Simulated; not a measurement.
**W(100) + 1 ML Se (hollow) / vacuum / W(100): current against voltage**

Wanted: I(V), the biased transmission and the potential profile of W(100) + 1 ML Se (hollow) / vacuum / W(100).

Calculated with an electronic-structure code; plane-wave DFT, PBE, PAW files; relaxation of a short slab with its outermost layers held, in the first sound run; inputs show where later runs differ.

### Step 1. Starting point

The cell holds 9 atoms: 8 W and 1 Se. Cell: a = 3.165 Å, b = 3.165 Å, c = 30.697 Å, α = 90.0°, β = 90.0°, γ = 90.0°. It derives from W. Vacuum lies along c.

### Step 2. Relaxing the junction's middle

The distances at the junction aren't known in advance. A short slab of four layers a side finds them cheaply; its lowest layers are held, and so are the top ones, which fixes the distance between the electrodes.

Input file input.yaml:

```yaml
crystal:
  lattice:
    - [3.1648, 0.0, 0.0]
    - [0.0, 3.1648, 0.0]
    - [0.0, 0.0, 30.6967499996]
  atoms:
    - { symbol: W, position: [0.5, 0.5, 0.1954604315] }
    - { symbol: W, position: [0.0, 0.0, 0.2470098626] }
    - { symbol: W, position: [0.5, 0.5, 0.2985592937] }
    - { symbol: W, position: [0.0, 0.0, 0.3501087249] }
    - { symbol: Se, position: [0.5, 0.5, 0.3892773665] }
    - { symbol: W, position: [0.0, 0.0, 0.5521610594] }
    - { symbol: W, position: [0.5, 0.5, 0.6037104905] }
    - { symbol: W, position: [0.0, 0.0, 0.6552599216] }
    - { symbol: W, position: [0.5, 0.5, 0.7068093528] }
kpoints:
  mp_grid: { grid: [8, 8, 1] }
hamiltonian:
  xc: pbe
scf:
  occupations: { method: fermi_dirac, width: 0.1 }
relax:
  f_tol: 0.03
  max_steps: 80
  constraints: [{ sites: [0, 1, 8, 7] }]
output:
  write_potential: true
  write_density: true
  volumetric_format: npy
```

On the command line:

```console
dft run input.yaml --threads 4 --pin off --max-ram 15360MiB --backend cpu --events-out ev --progress --plain --runs-dir out
```

Numbers of over 12 decimals in the logs are rounded to 6 here.

What it wrote:

```text
Engine: dft, aarch64-unknown-linux-gnu
Pseudopotentials: kind: paw
Pseudopotential: W, paw, valence charge 14, recommended cutoff 420 eV (normal), W.paw
Pseudopotential: Se, paw, valence charge 16, recommended cutoff 420 eV (normal), Se.paw
Functional definition: PBE
  parameter kappa = 0.804
  parameter beta = 0.066725
  exchange = pbe_x(kappa = kappa, mu = beta*pi^2/3)
  correlation = pbe_c(beta = beta)
Crystal: 9 atoms, lattice volume = 307.457 Å³
Basis set: ecut = 420 eV, 6063 PW (Γ), exchange–correlation on 48×48×432 points (8 copies of the dense FFT grid, shifted against one another)
Bands: 77, of which v1, the nominal top of the filled ones, is band 64 counted from 1 (63 counted from 0)
Symmetry: 8 space group operations
Space group: P4mm (ITA 99), of the structure as read, at distance tolerance 6.7e-5 Å
k-points: 15 of 64
Non-local potential: W, projectors of the file, l = 0: 3, l = 1: 2, l = 2: 2, l = 3: 1
Non-local potential: Se, projectors of the file, l = 0: 2, l = 1: 2, l = 2: 3, l = 3: 1
PAW form: soft (Blöchl's): semilocal exchange-correlation on the pseudo side does not see the compensation charge
PAW one-centre angular grid: W, 590 points (default); XC on 64 Gauss nodes
PAW one-centre angular grid: Se, 590 points (default); XC on 64 Gauss nodes
Initial density: superposition of atomic densities (neutral atoms: chi_scale 0, normalization atom), corrected by the library's trained network
Initial wavefunctions: pseudopotential atomic-orbital guess
Functional: x = pbe(κ = 0.804, μ = 0.219515), c = pbe(β = 0.066725)
SCF iter   1: F=—  HF=-88539.803858 eV  |F-HF|=—  |Δ(HF+E_count)|=         —  Δρ=1.66e-2  dr2=6.63e1  ethr=1.77e-3  ⟨swp⟩=8.1  Hψ=5149  notcnv=0
preconditioner: auto → LDOS  [metal: Δε(μ)=0.026 eV  Ē_g=4.956 eV  σ=0.100 eV  W_gap=0.07  n_scr=74 (ndim 8)  ℏωp=15.6 eV  f_vac=0.426  D(μ)=8.48/eV (n_scr^D=64)  β→1.0]
SCF iter   2: F=—  HF=-88539.396117 eV  |F-HF|=—  |Δ(HF+E_count)|=   4.08e-1  Δρ=5.50e-3  dr2=9.95e-1  ethr=1.77e-3  ⟨swp⟩=2.5  Hψ=1662  notcnv=0
SCF iter   3: F=—  HF=-88539.371746 eV  |F-HF|=—  |Δ(HF+E_count)|=   2.44e-2  Δρ=1.90e-3  dr2=4.96e-2  ethr=7.77e-4  ⟨swp⟩=2.5  Hψ=1675  notcnv=0
SCF iter   4: F=—  HF=-88539.366830 eV  |F-HF|=—  |Δ(HF+E_count)|=   4.92e-3  Δρ=3.41e-4  dr2=1.48e-3  ethr=3.88e-5  ⟨swp⟩=2.6  Hψ=1773  notcnv=0
SCF iter   5: F=—  HF=-88539.367323 eV  |F-HF|=—  |Δ(HF+E_count)|=   4.93e-4  Δρ=1.44e-4  dr2=1.38e-4  ethr=1.16e-6  ⟨swp⟩=2.4  Hψ=1617  notcnv=0
SCF iter   6: F=—  HF=-88539.367371 eV  |F-HF|=—  |Δ(HF+E_count)|=   4.82e-5  Δρ=5.32e-5  dr2=2.78e-5  ethr=1.08e-7  ⟨swp⟩=2.0  Hψ=1565  notcnv=0
SCF iter   7: F=-88539.367375 eV  HF=-88539.367376 eV  |F-HF|=7.40e-7  |Δ(HF+E_count)|=   4.71e-6  Δρ=1.45e-5  dr2=2.09e-6  ethr=1.76e-8  ⟨swp⟩=14.0  Hψ=12002  notcnv=0
SCF 1 converged in 7 iterations: F = -88539.367375 eV  dr2 = 2.09e-6
  greatest PAW one-centre occupation: 1.000 electrons in one spin orbital (limit 2), on the Se atom at site 4 (counted from 0), in its partial waves of l = 2
relax step   1: F+E_penalty+E_count = -88539.36737527 eV  Δ(F+E_penalty+E_count) = +0.000e0 eV  max|allowed force component| = 2.181e0 eV/Å  Δτ_max = 0.0000 Å  (7 SCF iters, dr2 threshold 2.25e-5 eV, accepted)
Initial density: handed on by an earlier stage of this run
Initial wavefunctions: those handed on with the density
iter 1 solved again at ethr=2.63e-3 eV; its pass at ethr=3.10e-3 eV (dr2=3.37e0 eV) is discarded
SCF iter   1: F=—  HF=-88539.776071 eV  |F-HF|=—  |Δ(HF+E_count)|=         —  Δρ=1.38e-2  dr2=3.42e0  ethr=2.63e-3  ⟨swp⟩=1.0  Hψ=4524  notcnv=0
preconditioner: auto → LDOS  [metal: Δε(μ)=0.043 eV  Ē_g=4.974 eV  σ=0.100 eV  W_gap=0.11  n_scr=74 (ndim 8)  ℏωp=15.6 eV  f_vac=0.425  D(μ)=9.40/eV (n_scr^D=74)  β→1.0]
SCF iter   2: F=—  HF=-88539.664459 eV  |F-HF|=—  |Δ(HF+E_count)|=   1.12e-1  Δρ=5.26e-3  dr2=4.52e-1  ethr=2.63e-3  ⟨swp⟩=2.5  Hψ=2011  notcnv=0
SCF iter   3: F=—  HF=-88539.637144 eV  |F-HF|=—  |Δ(HF+E_count)|=   2.73e-2  Δρ=1.63e-3  dr2=2.46e-2  ethr=3.53e-4  ⟨swp⟩=2.0  Hψ=1857  notcnv=0
SCF iter   4: F=—  HF=-88539.633555 eV  |F-HF|=—  |Δ(HF+E_count)|=   3.59e-3  Δρ=3.29e-4  dr2=6.61e-4  ethr=1.92e-5  ⟨swp⟩=2.9  Hψ=1830  notcnv=0
SCF iter   5: F=—  HF=-88539.633519 eV  |F-HF|=—  |Δ(HF+E_count)|=   3.60e-5  Δρ=1.04e-4  dr2=9.00e-5  ethr=7.81e-8  ⟨swp⟩=13.4  Hψ=12790  notcnv=0
SCF iter   6: F=-88539.633530 eV  HF=-88539.633539 eV  |F-HF|=8.99e-6  |Δ(HF+E_count)|=   2.01e-5  Δρ=3.76e-5  dr2=1.57e-5  ethr=7.03e-8  ⟨swp⟩=13.6  Hψ=11731  notcnv=0
SCF 2 converged in 6 iterations: F = -88539.633530 eV  dr2 = 1.57e-5
relax step   2: F+E_penalty+E_count = -88539.63352974 eV  Δ(F+E_penalty+E_count) = -2.662e-1 eV  max|allowed force component| = 1.918e0 eV/Å  Δτ_max = 0.1943 Å  (6 SCF iters, dr2 threshold 1.00e-4 eV, accepted)
iter 1 solved again at ethr=5.72e-4 eV; its pass at ethr=3.10e-3 eV (dr2=7.32e-1 eV) is discarded
SCF iter   1: F=—  HF=-88539.849383 eV  |F-HF|=—  |Δ(HF+E_count)|=         —  Δρ=7.68e-3  dr2=7.40e-1  ethr=5.72e-4  ⟨swp⟩=1.5  Hψ=4223  notcnv=0
preconditioner: auto → LDOS  [metal: Δε(μ)=0.025 eV  Ē_g=4.859 eV  σ=0.100 eV  W_gap=0.06  n_scr=74 (ndim 8)  ℏωp=15.6 eV  f_vac=0.418  D(μ)=10.35/eV (n_scr^D=84)  β→1.0]
SCF iter   2: F=—  HF=-88539.817193 eV  |F-HF|=—  |Δ(HF+E_count)|=   3.22e-2  Δρ=2.58e-3  dr2=4.89e-2  ethr=5.72e-4  ⟨swp⟩=2.3  Hψ=1607  notcnv=0
SCF iter   3: F=—  HF=-88539.811702 eV  |F-HF|=—  |Δ(HF+E_count)|=   5.49e-3  Δρ=1.16e-3  dr2=1.52e-2  ethr=3.82e-5  ⟨swp⟩=2.5  Hψ=2001  notcnv=0
SCF iter   4: F=—  HF=-88539.809723 eV  |F-HF|=—  |Δ(HF+E_count)|=   1.98e-3  Δρ=2.91e-4  dr2=9.09e-4  ethr=1.19e-5  ⟨swp⟩=2.1  Hψ=1589  notcnv=0
SCF iter   5: F=—  HF=-88539.809616 eV  |F-HF|=—  |Δ(HF+E_count)|=   1.07e-4  Δρ=7.20e-5  dr2=7.80e-5  ethr=7.10e-7  ⟨swp⟩=2.0  Hψ=1609  notcnv=0
SCF iter   6: F=-88539.809613 eV  HF=-88539.809616 eV  |F-HF|=3.16e-6  |Δ(HF+E_count)|=   6.62e-7  Δρ=1.99e-5  dr2=4.90e-6  ethr=6.09e-8  ⟨swp⟩=14.4  Hψ=12299  notcnv=0
SCF 3 converged in 6 iterations: F = -88539.809613 eV  dr2 = 4.90e-6
relax step   3: F+E_penalty+E_count = -88539.80961256 eV  Δ(F+E_penalty+E_count) = -1.761e-1 eV  max|allowed force component| = 3.219e-1 eV/Å  Δτ_max = 0.1348 Å  (6 SCF iters, dr2 threshold 1.00e-4 eV, accepted)
[...]
relax step   4: F+E_penalty+E_count = -88539.81533631 eV  Δ(F+E_penalty+E_count) = -5.724e-3 eV  max|allowed force component| = 8.795e-2 eV/Å  Δτ_max = 0.0588 Å  (5 SCF iters, dr2 threshold 6.48e-6 eV, accepted)
SCF iter   1: F=—  HF=-88539.816345 eV  |F-HF|=—  |Δ(HF+E_count)|=         —  Δρ=6.44e-4  dr2=1.26e-2  ethr=8.46e-5  ⟨swp⟩=2.0  Hψ=2028  notcnv=0
preconditioner: auto → LDOS  [metal: Δε(μ)=0.038 eV  Ē_g=4.869 eV  σ=0.100 eV  W_gap=0.09  n_scr=74 (ndim 8)  ℏωp=15.6 eV  f_vac=0.419  D(μ)=10.04/eV (n_scr^D=74)  β→1.0]
SCF iter   2: F=—  HF=-88539.816037 eV  |F-HF|=—  |Δ(HF+E_count)|=   3.08e-4  Δρ=1.86e-4  dr2=5.42e-4  ethr=9.88e-6  ⟨swp⟩=1.5  Hψ=1362  notcnv=0
SCF iter   3: F=—  HF=-88539.815984 eV  |F-HF|=—  |Δ(HF+E_count)|=   5.27e-5  Δρ=7.91e-5  dr2=8.25e-5  ethr=4.24e-7  ⟨swp⟩=2.0  Hψ=1666  notcnv=0
SCF iter   4: F=—  HF=-88539.816339 eV  |F-HF|=—  |Δ(HF+E_count)|=   3.55e-4  Δρ=1.42e-5  dr2=1.79e-6  ethr=6.45e-8  ⟨swp⟩=2.0  Hψ=1670  notcnv=0
SCF iter   5: F=—  HF=-88539.816339 eV  |F-HF|=—  |Δ(HF+E_count)|=   2.36e-7  Δρ=4.98e-6  dr2=2.58e-7  ethr=7.81e-11  ⟨swp⟩=12.9  Hψ=10169  notcnv=0
SCF iter   6: F=-88539.816339 eV  HF=-88539.816339 eV  |F-HF|=1.79e-8  |Δ(HF+E_count)|=   1.61e-8  Δρ=1.88e-6  dr2=3.24e-8  ethr=7.81e-11  ⟨swp⟩=11.0  Hψ=8360  notcnv=0
SCF 5 converged in 6 iterations: F = -88539.816339 eV  dr2 = 3.24e-8
relax step   5: F+E_penalty+E_count = -88539.81633899 eV  Δ(F+E_penalty+E_count) = -1.003e-3 eV  max|allowed force component| = 7.650e-3 eV/Å  Δτ_max = 0.0160 Å  (6 SCF iters, accepted)
NSCF: frozen V_eff on 15 k-points
the band table was solved once a step of the walk had ended and its energy, with any forces and stress, was formed, with the checks that follow a solve (5266 applications of the Hamiltonian). They found nothing against the state; the energy, forces and stress were not computed again (output.eigenvalues in the input reference)
WARN: The output density's exchange-correlation potential varies sharply where the density is thin. Do not read a vacuum level from v_tot or v_xc, or from such a field of the output density. On a cell that repeats whose density bears no net charge and no dipole along the vacuum's axis use v_es (v_loc + v_h of the components); under efield.dipole_correction with no amplitude use v_es + v_field, which holds any externa [...]
SCF converged after 6 iterations
Free energy (F): -88539.816339 eV
Harris-Foulkes:  -88539.816339 eV  (|F-HF|=1.79e-8)
Internal energy: -88539.489319 eV  (E = F + TS)
E sigma→0 (E₀):  -88539.652829 eV
Entropy (-TS):   -0.327020 eV (-36.336 meV/atom)
Fermi energy:    7.999354 eV
--- Per-component energies (eV) ---
  E_band       = -2653.749599
  E_kinetic    = 3700.230406
  E_local      = -130672.786074  (includes V_loc(G=0)·N_el)
  E_nonlocal   = -581.047910
  E_hartree    = 63837.833884
  E_xc         = -2227.461307
  E_vxc        = -1992.409051  (∫ρ·V_xc dr)
  E_paw        = -70413.077863  (= ΣΔE_a)
  E_vpaw       = -783.436361  (= ΣTr[D̂ρ^β])
  E_aug_tail   = -0.001071  (compensation charges beyond the density's cutoff)
  E_ewald      = 47816.820617
  E_smearing   = -0.327020  (= −TS)
  E_closure    = 0.000000  (closes the sum)
  Σ components = -88539.816339   (vs F -88539.816339, Δ=0.00e0)
--- Forces (eV/Å), atoms counted from 1 ---
  atom   1  W     -0.00000000     0.00000000     1.53888241
  atom   2  W     -0.00000000     0.00000000    -1.47893469
  atom   3  W     -0.00000000     0.00000000     0.00765000
  atom   4  W      0.00000000     0.00000000    -0.00061754
  atom   5  Se    -0.00000000     0.00000000    -0.00316022
  atom   6  W      0.00000000     0.00000000     0.00156206
  atom   7  W      0.00000000     0.00000000    -0.00361981
  atom   8  W     -0.00000000     0.00000000     1.72065120
  atom   9  W      0.00000000     0.00000000    -1.78228539
  max |Σ_I F_I| component: 1.28e-4 eV/Å
--- Band table (eV; the first three rows and the last of 15) ---
  k-point 0: bands = [... 60 lower, 7.4758, 7.6739, 7.7323, 7.8312, 7.8312, 7.8458, 7.8458, 8.3220, ... 9 higher]
  k-point 1: bands = [... 60 lower, 7.4441, 7.5119, 7.7514, 7.8598, 8.0345, 8.0549, 8.1399, 8.3208, ... 9 higher]
  k-point 2: bands = [... 60 lower, 7.1614, 7.4166, 7.5724, 7.8134, 7.9383, 7.9810, 8.4854, 8.7053, ... 9 higher]
  k-point 14: bands = [... 60 lower, 8.6088, 9.6209, 9.6209, 9.6606, 9.9443, 10.0073, 10.0286, 10.0387, ... 9 higher]
--- Relaxed structure (5 steps of the walk, 5 accepted, 0 SCFs on fresh bases) ---
  F+E_penalty+E_count = -88539.81633899 eV   max|allowed force component| = 7.650e-3 eV/Å
  atoms:
    - { symbol: W, position: [0.5, 0.5, 0.1954604315] }
    - { symbol: W, position: [0.0, 0.0, 0.2470098626] }
    - { symbol: W, position: [0.5, 0.5, 0.297480] }
    - { symbol: W, position: [0, 0.0, 0.351762] }
    - { symbol: Se, position: [0.5, 0.5, 0.398878] }
    - { symbol: W, position: [0, 0.0, 0.554769] }
    - { symbol: W, position: [0.5, 0.5, 0.600684] }
    - { symbol: W, position: [0.0, 0.0, 0.6552599216] }
    - { symbol: W, position: [0.5, 0.5, 0.7068093528] }
```

The job ended after 44 s (4 threads of Arm Neoverse V2, shared host; peak memory 0.91 GiB; 2.9 min of CPU time).

The steps of the relaxation:

| step | energy less that of the first step (eV) | largest force component (eV/Å) |
| --- | --- | --- |
| 1 | 0.0000 | 2.1809 |
| 2 | -0.2662 | 1.9183 |
| 3 | -0.4422 | 0.3219 |
| 4 | -0.4480 | 0.0879 |
| 5 | -0.4490 | 0.0076 |

The run keeps the 8 symmetry operations that it works with, so distortions that break them were not tested.

The atoms that moved most (Å):

| atom | dx | dy | dz | length |
| --- | --- | --- | --- | --- |
| Se5 | 0.000 | 0.000 | 0.295 | 0.295 |
| W7 | 0.000 | 0.000 | -0.093 | 0.093 |
| W6 | 0.000 | 0.000 | 0.080 | 0.080 |
| W4 | 0.000 | 0.000 | 0.051 | 0.051 |
| W3 | 0.000 | 0.000 | -0.033 | 0.033 |

Numbers from this step:

- free energy: -88539.8163 eV
- energy at zero smearing: -88539.6528 eV
- Fermi energy: 7.999 eV

The largest force component on a free atom ends at 0.0076 eV/Å, under the tolerance of 0.03, after 5 steps.

(Part 1 of 2 ends here.)

[Logs are printed without paths, hosts, clocks, repeated set-up lines and the standing remarks that a program may print on its own settings, such as how far it seeks lower states.]

[Hosts, paths, dates, database ids (printed as entryN), source tags and the programs' standing remarks are cut or masked in the printed files.]
